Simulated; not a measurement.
# A MgS/LiCl heterostructure: alignment and tunnelling, part 3 of 3

Wanted: offsets, T(E) and decay with thickness for MgS/LiCl. The lead is MgS rock salt(001) and the layer set into it LiCl rock salt(001), on a common net of side 3.698 Å (+0.0 % and +1.6 % against typed lattice constants near PBE's). Layer spacings come from each crystal relaxed along the normal on that net, and the joins take the mean spacing. The first steps treat the bulk crystals alone. r2SCAN has lattice constants of its own, so the true strain differs.

r2SCAN DFT, plane waves, PAW files (the session's first sound run).

So far. Step 12 (Aligning the bands): The valence offset is -2.71 eV. Inside the windows the averaged potential varies by 0.0094 eV at most, within the program's limit of 0.03 eV. By hand: the valence edge lies +3.282 eV from the mean potential in the first crystal and -0.817 eV in the second, and the means differ by +1.393 eV across the join, so the offset is (-0.817) − (+3.282) + (+1.393) = -2.707 eV. Step 14 (Relaxation): The largest force component on a free atom ends at 0.030 eV/Å.

The structure was built from a prototype and need not be the compound's stable phase.

**15. T(E) with relaxed joins, stack MgS 7 / LiCl 5, barrier thickness 12.61 Å**

This step: r2SCAN DFT, plane waves, PAW files; ballistic transmission by layer matching, the first crystal as both leads.

T(E) again on the relaxed positions.

input.yaml reads:

```yaml
crystal:
  lattice:
    - [3.698, 0.0, 0.0]
    - [0.0, 3.698, 0.0]
    - [0.0, 0.0, 30.7280700994]
  atoms:
    - { symbol: S, position: [0.0, 0.0, -0.0003782399] }
    - { symbol: Mg, position: [0.5, 0.5, 0.0012789197] }
    - { symbol: S, position: [0.5, 0.5, 0.0843915136] }
    - { symbol: Mg, position: [0.0, 0.0, 0.0843915136] }
    - { symbol: S, position: [0.0, 0.0, 0.1687830271] }
    - { symbol: Mg, position: [0.5, 0.5, 0.1687830271] }
    - { symbol: S, position: [0.5, 0.5, 0.2531745407] }
    - { symbol: Mg, position: [0.0, 0.0, 0.2531745407] }
    - { symbol: S, position: [0.0, 0.0, 0.3375660543] }
    - { symbol: Mg, position: [0.5, 0.5, 0.3375660543] }
    - { symbol: S, position: [0.5, 0.5, 0.4219575678] }
    - { symbol: Mg, position: [0.0, 0.0, 0.4219575678] }
    - { symbol: S, position: [0.0, 0.0, 0.5067273213] }
    - { symbol: Mg, position: [0.5, 0.5, 0.5050701617] }
    - { symbol: Cl, position: [0.5, 0.5, 0.5901771991] }
    - { symbol: Li, position: [0.0, 0.0, 0.5878069499] }
    - { symbol: Cl, position: [0.0, 0.0, 0.6714731234] }
    - { symbol: Li, position: [0.5, 0.5, 0.6718880616] }
    - { symbol: Cl, position: [0.5, 0.5, 0.7531745407] }
    - { symbol: Li, position: [0.0, 0.0, 0.7531745407] }
    - { symbol: Cl, position: [0.0, 0.0, 0.834875958] }
    - { symbol: Li, position: [0.5, 0.5, 0.8344610198] }
    - { symbol: Cl, position: [0.5, 0.5, 0.9161718823] }
    - { symbol: Li, position: [0.0, 0.0, 0.9185421315] }
kpoints:
  mp_grid: { grid: [8, 8, 1] }
scf:
  occupations: { method: fixed }
  max_iter: 120
hamiltonian:
  xc: r2scan
output:
  eigenvalues: true
  dos: null
  transmission:
    leads: [[6, 8]]
    kpoints: [[0.0, 0.0]]
    e_range: [-1.5, 5.4]
    de: 0.09
  write_potential: true
  write_density: true
  volumetric_format: npy
checkpoint:
  write: relaxed.run
  compress: false
  write_wavefunctions: false
```

Started as:

```
$ dft run input.yaml --threads 4 --pin off --max-ram 10240MiB --backend cpu --events-out ev --progress --plain --runs-dir out
```

It took 27 s on 4 threads of Arm Neoverse V2, shared host; peak memory 2.3 GiB.

This step gave:

```
gap on the k-mesh                : 3.642 eV
potential step in the lower lead : 2 meV
```

One spin. The transmission, mean over the listed wavevectors by energy, zero at the highest filled level on the SCF mesh:

```csv
energy (eV),"transmission, mean over the listed wavevectors"
-1.50,4.5e-4
-1.23,1.8e-4
-1.05,1.1e-4
-0.78,5.7e-5
-0.60,3.7e-5
-0.33,1.8e-5
-0.06,4.0e-6
0.03,3.2e-8
0.12,0
0.39,0
0.66,0
0.84,0
1.11,0
1.29,0
1.56,0
1.83,0
2.01,0
2.28,0
2.55,0
2.73,0
3.00,0
3.18,0
3.45,0
3.72,6.0e-7
3.90,2.7e-6
4.17,2.5e-5
4.44,3.8e-4
4.62,0.0103
4.89,0.0632
5.07,0.102
5.34,0.298
```

At the listed wavevectors the lead's channels close after +0.03 eV and open again at +3.54 eV (grid energies). At +3.74 eV, 0.2 eV over the upper of these grid energies, the mean transmission is 7.6e-7, and at -0.17 eV it is 9.2e-6. In the worse lead the potential repeats within 2 meV, which the program lets pass.

**16. Band offsets on the relaxed joins**

This step: Band offsets by the line-up of averaged potentials, r2SCAN DFT, plane waves, PAW files.

The spacings at the joins set the interface dipole, so the alignment is repeated on the relaxed stack.

align.yaml reads:

```yaml
offset:
  left: { bulk: { run: MgS.run }, window: [5.815, 11.002], period: 2.5932 }
  right: { bulk: { run: LiCl.run }, window: [21.689, 25.894], period: 2.5152 }
  interface: { run: relaxed.run, axis: 3 }
```

Started as:

```
$ dft align-bands align.yaml -- --threads 4 --pin off
```

Run time: 0.07 s. Hardware: 4 threads.

This step gave:

```
valence-band offset                            : -2.046 eV
conduction-band offset                         : 1.621 eV
line-up of the mean potentials                 : 2.053 eV
climb of the potential across the left window  : -8.03e-6 eV
climb of the potential across the right window : 0.04574 eV
```

The valence offset is -2.05 eV. The program warns that the averaged potential varies by up to 0.051 eV inside a window, over its limit of 0.03 eV, so these middles are not quite bulk-like. By hand: the valence edge lies +3.282 eV from the mean potential in the first crystal and -0.817 eV in the second, and the means differ by +2.053 eV across the join, so the offset is (-0.817) − (+3.282) + (+2.053) = -2.046 eV.

**17. The same cell, other settings**

This step: r2SCAN DFT, plane waves, PAW files; ballistic transmission by layer matching, the first crystal as both leads; changed: output.transmission.leads = [[0, 8], [1, 15]].

System of this step: MgS (7) / LiCl (1). The cell holds 16 atoms: 7 S, 7 Mg, 1 Cl and 1 Li. Cell: a = 3.698 Å, b = 3.698 Å, c = 20.667 Å, α = 90.0°, β = 90.0°, γ = 90.0°. Regions: 0: MgS, 14 atoms (7 S and 7 Mg); 1: LiCl, 2 atoms (1 Cl and 1 Li). The structure's axis is c.

This run repeats an earlier one, its twin (the barrier run, MgS 7 / LiCl 1), with one setting changed (output.transmission.leads; files written aside). The setting was drawn as a possible misstep, on purpose. Where the input is shown as a difference, that is against the step before, not the twin.

input.yaml reads:

```yaml
crystal:
  lattice:
    - [3.698, 0.0, 0.0]
    - [0.0, 3.698, 0.0]
    - [0.0, 0.0, 20.6674687496]
  atoms:
    - { symbol: S, position: [0.0, 0.0, 0.0] }
    - { symbol: Mg, position: [0.5, 0.5, 0.0] }
    - { symbol: S, position: [0.5, 0.5, 0.1254719858] }
    - { symbol: Mg, position: [0.0, 0.0, 0.1254719858] }
    - { symbol: S, position: [0.0, 0.0, 0.2509439715] }
    - { symbol: Mg, position: [0.5, 0.5, 0.2509439715] }
    - { symbol: S, position: [0.5, 0.5, 0.3764159573] }
    - { symbol: Mg, position: [0.0, 0.0, 0.3764159573] }
    - { symbol: S, position: [0.0, 0.0, 0.501887943] }
    - { symbol: Mg, position: [0.5, 0.5, 0.501887943] }
    - { symbol: S, position: [0.5, 0.5, 0.6273599288] }
    - { symbol: Mg, position: [0.0, 0.0, 0.6273599288] }
    - { symbol: S, position: [0.0, 0.0, 0.7528319145] }
    - { symbol: Mg, position: [0.5, 0.5, 0.7528319145] }
    - { symbol: Cl, position: [0.5, 0.5, 0.8764159573] }
    - { symbol: Li, position: [0.0, 0.0, 0.8764159573] }
kpoints:
  mp_grid: { grid: [8, 8, 1] }
scf:
  occupations: { method: fixed }
  max_iter: 120
hamiltonian:
  xc: r2scan
output:
  eigenvalues: true
  transmission:
    leads: [[0, 8], [1, 15]]
    kpoints: [[0.0, 0.0]]
    e_range: [-1.5, 5.4]
    de: 0.09
  write_potential: true
  write_density: true
  volumetric_format: npy
```

Started as:

```
$ dft run input.yaml --threads 4 --pin off --max-ram 10240MiB --backend cpu --events-out ev --progress --plain --runs-dir out
```

Wall time 0.09 s (4 threads); peak memory 0.099 GiB.

The input was rejected at the start.

The program's message: “Error: inconsistent input (output.transmission.leads, crystal): the sites of the lead [15, 1] differ in their species, or no multiple of their step up to half the cell repeats the moments and Hubbard …”

The change that led to it: output.transmission.leads = [[0, 8], [1, 15]].

**18. Summary of results**

| Quantity | Value |
| --- | --- |
| valence-band offset (barrier less lead) | -2.71 eV |
| conduction-band offset (barrier less lead) | 0.960 eV |
| valence-band offset, relaxed joins | -2.05 eV |
| conduction-band offset, relaxed joins | 1.62 eV |

On joins as laid the valence offset is -2.71 eV and the conduction offset +0.96 eV. The second crystal's gap straddles the lead's (type I), so it is a barrier for electrons and for holes. Relaxing the joins moves the cell's gap from 3.60 to 3.64 eV. The offsets join the lowest edges, whatever their valley, so carriers of one wavevector can meet a higher barrier. On relaxed joins the offsets are -2.05 and +1.62 eV, of the same type. r2SCAN still narrows gaps, if less than LDA and GGA do, and that error enters the offsets. The transmission is the mean over the listed wavevectors alone, without spin-orbit coupling.

[Logs are printed without paths, hosts, clocks, repeated set-up lines and the standing remarks that a program may print on its own settings, such as how far it seeks lower states.]

[Hosts, paths, dates, database ids (printed as entryN), source tags and the programs' standing remarks are cut or masked in the printed files.]
